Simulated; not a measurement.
# HfGe2As4 monolayer in a perpendicular field, part 2 of 4

Aim: how the HfGe2As4 monolayer screens a field along its normal, and what the field does to its bands. A positive field points along +c.

Plane-wave DFT, PBE-D3(BJ), built-in PAW (the session's first sound run).

So far. Step 2 (Relaxation): The lattice constant a goes from 3.730 to 3.817 Å.

### Step 3. Atoms held, field 0, start network

A sawtooth potential applies the field, turning back in the middle of the vacuum. With the dipole correction the typed value is the field outside the slab. The induced dipole is small, so the SCF threshold is tight.

The cell differs from the one that the last finished run ended in (c 50.570 → 28.159 Å).

input.yaml

```yaml
crystal:
  lattice:
    - [3.8169297711, 0.0, 0.0]
    - [-1.9084648855, 3.3055581462, 0.0]
    - [0.0, 0.0, 28.158875559]
  atoms:
    - { symbol: As, position: [0.0, 0.0, 0.3196150351] }
    - { symbol: Ge, position: [0.3333333333, 0.6666666667, 0.3595841945] }
    - { symbol: As, position: [0.3333333333, 0.6666666667, 0.4456582504] }
    - { symbol: Hf, position: [0.0, 0.0, 0.5] }
    - { symbol: As, position: [0.3333333333, 0.6666666667, 0.5543417496] }
    - { symbol: Ge, position: [0.3333333333, 0.6666666667, 0.6404158055] }
    - { symbol: As, position: [0.0, 0.0, 0.6803849649] }
kpoints:
  mp_grid: { grid: [12, 12, 1] }
  band_path:
    path: [[0, 0, 0], [0.5, 0, 0], [0.33333333, 0.33333333, 0], [0, 0, 0]]
    npoints: 16
hamiltonian:
  xc: pbe
  dispersion: d3bj
scf:
  occupations: { method: fermi_dirac, width: 0.02585 }
  convergence: { dr2_threshold: 1.0e-10 }
efield:
  axis: 3
  dipole_correction: true
  ramp_position: 0.97
  ramp_width: 0.06
  amplitude: 0
output:
  dos: { projected: true, e_range: [-6, 5] }
  bader: true
  write_potential: true
  write_density: true
  volumetric_format: npy
  elf: true
```

Command:

```
dft run input.yaml --threads 4 --pin off --max-ram 6144MiB --backend cpu --events-out ev --progress --plain --runs-dir out
```

Numbers of over 12 decimals in the logs are rounded to 6 here.

Output:

```text
[...]
Crystal: 7 atoms, lattice volume = 355.283 Å³
Basis set: ecut = 420 eV, 6923 PW (Γ)
Bands: 69, of which v1, the nominal top of the filled ones, is band 57 counted from 1 (56 counted from 0)
Symmetry: 6 space group operations
k-points: 19 of 144 (time reversal used)
[...]
SCF iter   1: F=—  HF=-43739.422888 eV  |F-HF|=—  |Δ(HF+E_count)|=         —  Δρ=2.17e-3  dr2=1.62e-2  ethr=1.77e-3  p=0.000 e·Å  D=2.22e-13 V/Å  ΔV_dip=-0.00 eV  dr2_dipole=1.10e-10  V_vac-E_F(+/−)=4.97/4.97 eV  ⟨swp⟩=6.8  Hψ=4907  notcnv=0  defer=22
efield: sawtooth ramp at fractional position 0.9700 (set: `efield.ramp_position`, or a place that a band, a saddle search or an elastic batch's reference lends), width 0.0600; the density the first Hamiltonian is built on has a dipole p = 0.000 e·Å; the dipole correction subtracts the counter field D = 2.22e-13 V/Å, which shifts the + side's vacuum level by -0.00 eV against the − side's; the planar-averaged density in the ramp window peaks in size at 1.1e-5 e/Å³
[...]
SCF iter   2: F=—  HF=-43739.424856 eV  |F-HF|=—  |Δ(HF+E_count)|=   1.97e-3  Δρ=6.72e-4  dr2=3.09e-3  ethr=1.42e-5  p=-0.000 e·Å  D=-1.17e-5 V/Å  ΔV_dip=0.00 eV  dr2_dipole=1.13e-8  V_vac-E_F(+/−)=5.03/5.03 eV  ⟨swp⟩=2.5  Hψ=2775  notcnv=0  defer=80
[...]
SCF iter  10: F=-43739.424234 eV  HF=-43739.424234 eV  |F-HF|=2.18e-11  |Δ(HF+E_count)|=  5.75e-10  Δρ=1.03e-7  dr2=4.61e-11  ethr=1.00e-12  p=0.000 e·Å  D=1.82e-7 V/Å  ΔV_dip=-0.00 eV  dr2_dipole=2.82e-12  V_vac-E_F(+/−)=4.98/4.98 eV  ⟨swp⟩=11.4  Hψ=4473  notcnv=0
SCF 1 converged in 10 iterations: F = -43739.424234 eV  dr2 = 4.61e-11
[...]
NSCF: frozen V_eff on 49 k-points
efield: sawtooth ramp at fractional position 0.9700 (kept from the solve that this one continues, or follows in the run), width 0.0600; the density the first Hamiltonian is built on has a dipole p = 0.000 e·Å; the dipole correction subtracts the counter field D = 1.82e-7 V/Å, which shifts the + side's vacuum level by -0.00 eV against the − side's; the planar-averaged density in the ramp window peaks in size at 1.8e-6 e/Å³
[...]
SCF converged after 10 iterations
Free energy (F): -43739.424234 eV
[...]
Internal energy: -43739.421912 eV  (E = F + TS)
E sigma→0 (E₀):  -43739.423073 eV
Entropy (-TS):   -0.002321 eV (-0.332 meV/atom)
Fermi energy:    1.837353 eV
Dipole field:    D = -0.000002 V/Å  (p = -0.000003 e·Å, saw-weighted, corrected)
Work function:   Φ+ = 4.9825 eV   Φ− = 4.9824 eV
Levels:          The Fermi level and band energies are counted from a zero that moves with the ramp; work functions are not
[...]
--- Band table (eV; the first three rows and the last of 19) ---
  k-point 0: bands = [... 53 lower, 1.2327, 1.2327, 1.9263, 1.9263, 2.4809, 2.9776, 3.5755, 4.9587, ... 8 higher]
  k-point 1: bands = [... 53 lower, 1.0949, 1.1213, 1.7252, 1.7986, 2.7660, 3.6340, 3.8649, 4.8535, ... 8 higher]
  k-point 2: bands = [... 53 lower, 0.9136, 0.9705, 1.2834, 1.4926, 2.7152, 3.8822, 3.8873, 4.8723, ... 8 higher]
  k-point 18: bands = [... 53 lower, -0.6919, -0.3934, 0.3641, 1.2148, 3.2184, 3.2883, 4.1514, 4.4573, ... 8 higher]
--- Bader charges: 7 sites ---
  site symbol  charge [e]  shift [e]
     0     As     -0.2846     0.0003
     1     Ge      0.4269     0.0002
     2     As     -0.9887     0.0006
     3     Hf      1.6930     0.0012
     4     As     -0.9887     0.0006
     5     Ge      0.4269     0.0002
     6     As     -0.2846     0.0003
  estimated error of the sums over rays = 8.7e-4 e
```

Elapsed: 34 s, on 4 threads of Intel Xeon Platinum 8488C (Sapphire Rapids), shared host; peak memory 1.4 GiB.

This step gave:

```
energy at zero smearing   : -43739.4231 eV
work function, upper face : 4.982 eV
dipole along the normal   : -2.97e-6 e·Å
```

Running mean over a fixed 2.8 Å (it still follows the layers) of the planar mean; the ramp of the sawtooth is left out. The electron's electrostatic potential energy less the Fermi level by z:

z (Å), electron's electrostatic potential energy less the Fermi level (eV) and a bar from the least value:
```
        4       4.98 ##############################
        5       4.98 ##############################
        6       4.92 ##############################
        7       4.07 ###########################
        8       1.43 ####################
        9      -2.75 ########
       10      -3.48 ######
       11      -2.11 ##########
       12      -0.73 ##############
       13      -4.02 #####
       14      -5.77 
       15      -4.55 ###
       16      -0.96 #############
       17      -1.69 ###########
       18      -3.26 #######
       19      -3.24 #######
       20       0.79 ##################
       21       3.71 ##########################
       22       4.89 ##############################
       23       4.98 ##############################
       24       4.98 ##############################
       25       4.98 ##############################
```

The density of states has structure finer than the step of the table below, so its rows give means over 0.2 eV, whole bins alone (the curve runs from -6 to 1.99 eV). Peaks (eV: height): -4.21: 9.03, -3.60: 10.4, -2.86: 9.34, -1.81: 12.8, -1.48: 9.59, -0.98: 9.52, -0.82: 11.2.

Table of density of states by energy, zero at the Fermi level; means over each step:

```
energy (eV)  density of states (states/eV a cell)
       -5.8                                 0.649
       -5.6                                  1.02
       -5.4                                 0.122
       -5.2                                     0
       -5.0                                     0
       -4.8                                     0
       -4.6                                     0
       -4.4                                  1.73
       -4.2                                  6.89
       -4.0                                  3.47
       -3.8                                  3.60
       -3.6                                  5.42
       -3.4                                  3.81
       -3.2                                  2.63
       -3.0                                  3.54
       -2.8                                  3.96
       -2.6                                  4.51
       -2.4                                  4.65
       -2.2                                  5.01
       -2.0                                  6.14
       -1.8                                  8.04
       -1.6                                  4.26
       -1.4                                  5.50
       -1.2                                  4.77
       -1.0                                  6.91
       -0.8                                  8.75
       -0.6                                  3.47
       -0.4                                  1.53
       -0.2                                 0.826
        0.0                                 0.834
        0.2                                  1.13
        0.4                                  1.71
        0.6                                  3.20
        0.8                                  2.25
        1.0                                  1.23
        1.2                                 0.442
        1.4                                  1.70
        1.6                                  4.90
        1.8                                  2.75
```

Projected DOS per atom over height of the atomic layer and energy from the Fermi level. Layers: As Ge As Hf As Ge As from below.

Values in states/eV, 22 rows by 7 columns, each cell a mean:
```
0.53 0.48 0.16 0.51 0.16 0.48 0.53
0.45 0.37 0.19 0.76 0.19 0.37 0.45
0.09 0.07 0.04 0.40 0.04 0.07 0.09
0.20 0.18 0.09 1.59 0.09 0.18 0.20
0.11 0.11 0.08 0.98 0.08 0.11 0.11
0.06 0.03 0.13 0.40 0.13 0.03 0.06
0.07 0.02 0.42 0.35 0.42 0.02 0.07
0.81 0.16 1.72 1.12 1.72 0.16 0.81
0.85 0.26 1.29 1.20 1.29 0.26 0.85
0.89 0.39 0.73 0.65 0.73 0.39 0.89
1.54 0.64 0.86 0.67 0.86 0.64 1.54
0.89 0.55 0.88 0.58 0.88 0.55 0.89
0.75 0.64 0.52 0.52 0.52 0.64 0.75
0.63 0.53 0.49 0.49 0.49 0.53 0.63
0.47 0.41 0.44 0.42 0.44 0.41 0.47
0.58 0.59 0.73 0.61 0.73 0.59 0.58
0.48 0.58 0.93 0.61 0.93 0.58 0.48
0.41 0.50 0.52 0.34 0.52 0.50 0.41
0.00 0.00 0.00 0.00 0.00 0.00 0.00
0.00 0.00 0.00 0.00 0.00 0.00 0.00
0.09 0.09 0.06 0.01 0.06 0.09 0.09
0.12 0.12 0.06 0.02 0.06 0.12 0.12
```
Columns: height of the atomic layer (Å) from 9 to 19.2 (not evenly spaced); rows upwards: energy from the Fermi level (eV) from -5.96 to 1.96.

Electronic bands along the path, in eV, zero at the Fermi level:

| point | band 54 | band 55 | band 56 | band 57 | band 58 | band 59 | band 60 | band 61 |
| --- | --- | --- | --- | --- | --- | --- | --- | --- |
| Γ | -0.60 | -0.60 | 0.09 | 0.09 | 0.64 | 1.14 | 1.74 | 3.12 |
| halfway | -1.31 | -0.89 | -0.79 | -0.69 | 0.57 | 1.73 | 1.78 | 2.78 |
| M | -1.78 | -1.43 | -1.25 | -0.30 | -0.05 | 1.32 | 1.40 | 2.30 |
| halfway | -1.84 | -1.74 | -1.36 | -0.83 | 0.62 | 1.73 | 2.44 | 2.98 |
| K | -2.53 | -2.23 | -1.47 | -0.62 | 1.38 | 1.45 | 2.31 | 2.62 |
| halfway | -1.55 | -0.98 | -0.97 | -0.79 | 0.65 | 2.23 | 2.98 | 3.03 |
| Γ | -0.60 | -0.60 | 0.09 | 0.09 | 0.64 | 1.14 | 1.74 | 3.12 |

Electrostatic potential energy in the ca plane at fractional y = 0.667, with atoms of Ge and As within 0.2 Å of it. With pseudopotentials it is smooth inside the atoms' cores, unlike the true potential.

Values in eV, 6 rows by 16 columns, each cell a mean:
```
  7   7   6   0   1   5   6   4  -3  -3   4   6   5   1   0   6
  7   7   6   1   1   4   5   4  -2  -2   4   5   4   1   1   6
  7   7   6   4  -8  -9   0  -9  -1  -1  -9   0  -9  -8   4   6
  7   7   6   3 -24 -27  -8   4  -6  -6   4  -8 -27 -24   3   6
  7   7   6   3 -21 -23  -7  -3  -5  -5  -3  -7 -23 -21   3   6
  7   7   6   3  -3  -3   2  -4   0   0  -4   2  -3  -3   3   6
```
Columns run along c (16.0 Å, from fractional 0.19 to 0.76 of the cell; values clipped at the 3rd and 97th percentile), rows up along a (3.8 Å). Atoms in or near the plane, at fractional coordinates: Ge at (0.36, 0.33), As at (0.45, 0.33), As at (0.55, 0.33), Ge at (0.64, 0.33).

ELF in the ca plane at fractional y = 0.667, with atoms of Ge and As within 0.2 Å of it. It is the smooth field of the valence electrons, not physical close to the nuclei.

Ten even steps from '0' (0.00) to '9' (0.75), each cell a mean:
```
00001357887776421124553111245531013567778864
00001368987665310001221111122210002456778975
00001257877776421135663111256642113577778764
00000123556776544468998412699975445678765431
00000001135654456788899634898888754445642100
00000000013420147975357634763368852014421000
00000000013410037973236534652258951103421000
00000000024431147985458634774478852124431000
00000001235665456788899634899887654456643210
00000134566787643468997312599975345678766532
```
Columns run along c (16.0 Å, from fractional 0.19 to 0.76 of the cell), rows up along a (3.8 Å). Atoms in or near the plane, at fractional coordinates: Ge at (0.36, 0.33), As at (0.45, 0.33), As at (0.55, 0.33), Ge at (0.64, 0.33).

Valence density in the ca plane at fractional y = 0.667, with atoms of Ge and As within 0.2 Å of it. It is the smooth field of the valence electrons, not physical close to the nuclei.

Ten steps, logarithmic in the rise over the least value, from '0' (0 e/Å³) to '9' (38 e/Å³), each cell a mean:
```
00000000001110000000000111000000000001110000
00000000011110000000000111000000000001110000
00000000001110000000000011000000000001110000
00000000000111100001111100111110000111100000
00000000000122211112321101123321112221100000
00000000000147731126762101147742125762100000
00000000000269942137973101258852127983100000
00000000000146631125752101146641124652100000
00000000000112211112221101122211111221100000
00000000000111100001111100111100000111100000
```
Columns run along c (16.0 Å, from fractional 0.19 to 0.76 of the cell), rows up along a (3.8 Å). Atoms in or near the plane, at fractional coordinates: Ge at (0.36, 0.33), As at (0.45, 0.33), As at (0.55, 0.33), Ge at (0.64, 0.33).

The work function of the upper face is 4.98 eV.

### Step 4. Single point, field 0.05 V/Å

Edit input.yaml of step 3 so:

```diff
@@ -29,6 +29,4 @@
   ramp_width: 0.06
-  amplitude: 0
+  amplitude: 0.05
 output:
-  dos: { projected: true, e_range: [-6, 5] }
-  bader: true
   write_potential: true
@@ -36,2 +34 @@
   volumetric_format: npy
-  elf: true
```

Output:

```text
[...]
Crystal: 7 atoms, lattice volume = 355.283 Å³
Basis set: ecut = 420 eV, 6923 PW (Γ)
Bands: 69, of which v1, the nominal top of the filled ones, is band 57 counted from 1 (56 counted from 0)
Symmetry: 6 space group operations
k-points: 19 of 144 (time reversal used)
[...]
k-point 0: bands = [... 53 lower, 1.2329, 1.2329, 1.9262, 1.9262, 2.4806, 2.9776, 3.5754, 4.9567, ... 8 higher]
  k-point 1: bands = [... 53 lower, 1.0951, 1.1212, 1.7251, 1.7985, 2.7658, 3.6335, 3.8651, 4.8476, ... 8 higher]
  k-point 2: bands = [... 53 lower, 0.9135, 0.9705, 1.2833, 1.4925, 2.7151, 3.8745, 3.8947, 4.8718, ... 8 higher]
  k-point 18: bands = [... 53 lower, -0.6920, -0.3936, 0.3640, 1.2148, 3.2183, 3.2881, 4.1513, 4.4570, ... 8 higher]
[key lines of the parts left out:]
SCF converged after 14 iterations
Free energy (F): -43739.425308 eV
Fermi energy:    1.837241 eV
Dipole field:    D = 0.021891 V/Å  (p = 0.042981 e·Å, saw-weighted, corrected)
```

Wall time 22 s (4 threads); peak memory 1.2 GiB.

The dipole is 0.0430 e·Å.

### Step 5. Atoms held, field -0.05 V/Å

Edit input.yaml of step 4 so:

```diff
@@ -29,3 +29,3 @@
   ramp_width: 0.06
-  amplitude: 0.05
+  amplitude: -0.05
 output:
```

Output:

```text
[...]
Crystal: 7 atoms, lattice volume = 355.283 Å³
Basis set: ecut = 420 eV, 6923 PW (Γ)
Bands: 69, of which v1, the nominal top of the filled ones, is band 57 counted from 1 (56 counted from 0)
Symmetry: 6 space group operations
k-points: 19 of 144 (time reversal used)
[...]
k-point 0: bands = [... 53 lower, 1.2329, 1.2329, 1.9262, 1.9262, 2.4806, 2.9776, 3.5754, 4.9567, ... 8 higher]
  k-point 1: bands = [... 53 lower, 1.0951, 1.1212, 1.7251, 1.7985, 2.7658, 3.6335, 3.8651, 4.8476, ... 8 higher]
  k-point 2: bands = [... 53 lower, 0.9135, 0.9705, 1.2833, 1.4925, 2.7151, 3.8745, 3.8947, 4.8718, ... 8 higher]
  k-point 18: bands = [... 53 lower, -0.6920, -0.3936, 0.3640, 1.2148, 3.2183, 3.2881, 4.1513, 4.4570, ... 8 higher]
[key lines of the parts left out:]
SCF converged after 14 iterations
Free energy (F): -43739.425308 eV
Fermi energy:    1.837241 eV
Dipole field:    D = -0.021891 V/Å  (p = -0.042981 e·Å, saw-weighted, corrected)
```

Wall time 23 s (4 threads); peak memory 1.3 GiB.

The dipole is -0.0430 e·Å.

### Step 6. Single point, field 0.1 V/Å

Edit input.yaml of step 5 so:

```diff
@@ -27,5 +27,5 @@
   dipole_correction: true
-  ramp_position: 0.97
-  ramp_width: 0.06
-  amplitude: -0.05
+  ramp_position: 0.9606
+  ramp_width: 0.0788
+  amplitude: 0.1
 output:
```

Output:

```text
[...]
Crystal: 7 atoms, lattice volume = 355.283 Å³
Basis set: ecut = 420 eV, 6923 PW (Γ)
Bands: 69, of which v1, the nominal top of the filled ones, is band 57 counted from 1 (56 counted from 0)
Symmetry: 6 space group operations
k-points: 19 of 144 (time reversal used)
[...]
k-point 0: bands = [... 53 lower, 1.2335, 1.2335, 1.9259, 1.9259, 2.4797, 2.9776, 3.5752, 4.9520, ... 8 higher]
  k-point 1: bands = [... 53 lower, 1.0955, 1.1209, 1.7247, 1.7982, 2.7653, 3.6323, 3.8657, 4.8390, ... 8 higher]
  k-point 2: bands = [... 53 lower, 0.9133, 0.9702, 1.2829, 1.4922, 2.7147, 3.8643, 3.9039, 4.8704, ... 8 higher]
  k-point 18: bands = [... 53 lower, -0.6923, -0.3942, 0.3637, 1.2147, 3.2178, 3.2878, 4.1509, 4.4562, ... 8 higher]
[key lines of the parts left out:]
SCF converged after 14 iterations
Free energy (F): -43739.428532 eV
Fermi energy:    1.836903 eV
Dipole field:    D = 0.043782 V/Å  (p = 0.085963 e·Å, saw-weighted, corrected)
```

Run time: 25 s. Hardware: 4 threads; peak memory 1.3 GiB; 97 s of CPU time.

The dipole is 0.0860 e·Å.

### Step 7. Atoms held, field 0.2 V/Å

Edit input.yaml of step 6 so:

```diff
@@ -29,3 +29,3 @@
   ramp_width: 0.0788
-  amplitude: 0.1
+  amplitude: 0.2
 output:
```

Output:

```text
[...]
Crystal: 7 atoms, lattice volume = 355.283 Å³
Basis set: ecut = 420 eV, 6923 PW (Γ)
Bands: 69, of which v1, the nominal top of the filled ones, is band 57 counted from 1 (56 counted from 0)
Symmetry: 6 space group operations
k-points: 19 of 144 (time reversal used)
[...]
k-point 0: bands = [... 53 lower, 1.2358, 1.2358, 1.9246, 1.9246, 2.4762, 2.9774, 3.5746, 4.9393, ... 8 higher]
  k-point 1: bands = [... 53 lower, 1.0971, 1.1195, 1.7233, 1.7969, 2.7632, 3.6273, 3.8679, 4.8197, ... 8 higher]
  k-point 2: bands = [... 53 lower, 0.9125, 0.9691, 1.2814, 1.4910, 2.7132, 3.8429, 3.9217, 4.8645, ... 8 higher]
  k-point 18: bands = [... 53 lower, -0.6936, -0.3966, 0.3625, 1.2142, 3.2159, 3.2862, 4.1495, 4.4529, ... 8 higher]
[key lines of the parts left out:]
SCF converged after 14 iterations
Free energy (F): -43739.441427 eV
Fermi energy:    1.835546 eV
Dipole field:    D = 0.087575 V/Å  (p = 0.171945 e·Å, saw-weighted, corrected)
```

It took 23 s on 4 threads; peak memory 1.2 GiB.

The dipole is 0.172 e·Å.

### Step 8. Atoms held, field 0.3 V/Å

Edit input.yaml of step 7 so:

```diff
@@ -27,6 +27,8 @@
   dipole_correction: true
-  ramp_position: 0.9606
-  ramp_width: 0.0788
-  amplitude: 0.2
+  ramp_position: 0.958
+  ramp_width: 0.0839
+  amplitude: 0.3
 output:
+  dos: { projected: true, e_range: [-6, 5] }
+  bader: true
   write_potential: true
@@ -34 +36,2 @@
   volumetric_format: npy
+  elf: true
```

Output:

```text
[...]
Crystal: 7 atoms, lattice volume = 355.283 Å³
Basis set: ecut = 420 eV, 6923 PW (Γ)
Bands: 69, of which v1, the nominal top of the filled ones, is band 57 counted from 1 (56 counted from 0)
Symmetry: 6 space group operations
k-points: 19 of 144 (time reversal used)
[...]
k-point 18: bands = [... 53 lower, -0.6955, -0.4004, 0.3607, 1.2137, 3.2130, 3.2839, 4.1473, 4.4476, ... 8 higher]
--- Bader charges: 7 sites ---
  site symbol  charge [e]  shift [e]
     0     As     -0.3081     0.0003
     1     Ge      0.4290     0.0002
     2     As     -0.9850     0.0006
     3     Hf      1.6928     0.0012
     4     As     -0.9921     0.0006
     5     Ge      0.4245     0.0002
     6     As     -0.2611     0.0002
  estimated error of the sums over rays = 8.6e-4 e
[key lines of the parts left out:]
SCF converged after 14 iterations
Free energy (F): -43739.462922 eV
Fermi energy:    1.833508 eV
Dipole field:    D = 0.131387 V/Å  (p = 0.257967 e·Å, saw-weighted, corrected)
```

It took 40 s on 4 threads; peak memory 1.4 GiB.

The dipole is 0.258 e·Å.

(Continued in part 3 of 4.)

[Logs are printed without paths, hosts, clocks, repeated set-up lines and the standing remarks that a program may print on its own settings, such as how far it seeks lower states.]

[Hosts, paths, dates, database ids (printed as entryN), source tags and the programs' standing remarks are cut or masked in the printed files.]

[Maps of the electrostatic potential energy from the program leave out the sawtooth potential of an applied field or a dipole correction, so their vacuum need not be flat; planar profiles and work functions include it.]

[The density of states shown here was stored with 400 of the rows of the run's finer table, so its peaks can read low, often by over a quarter, or be missed, and its means over a window can be off by a tenth or more.]
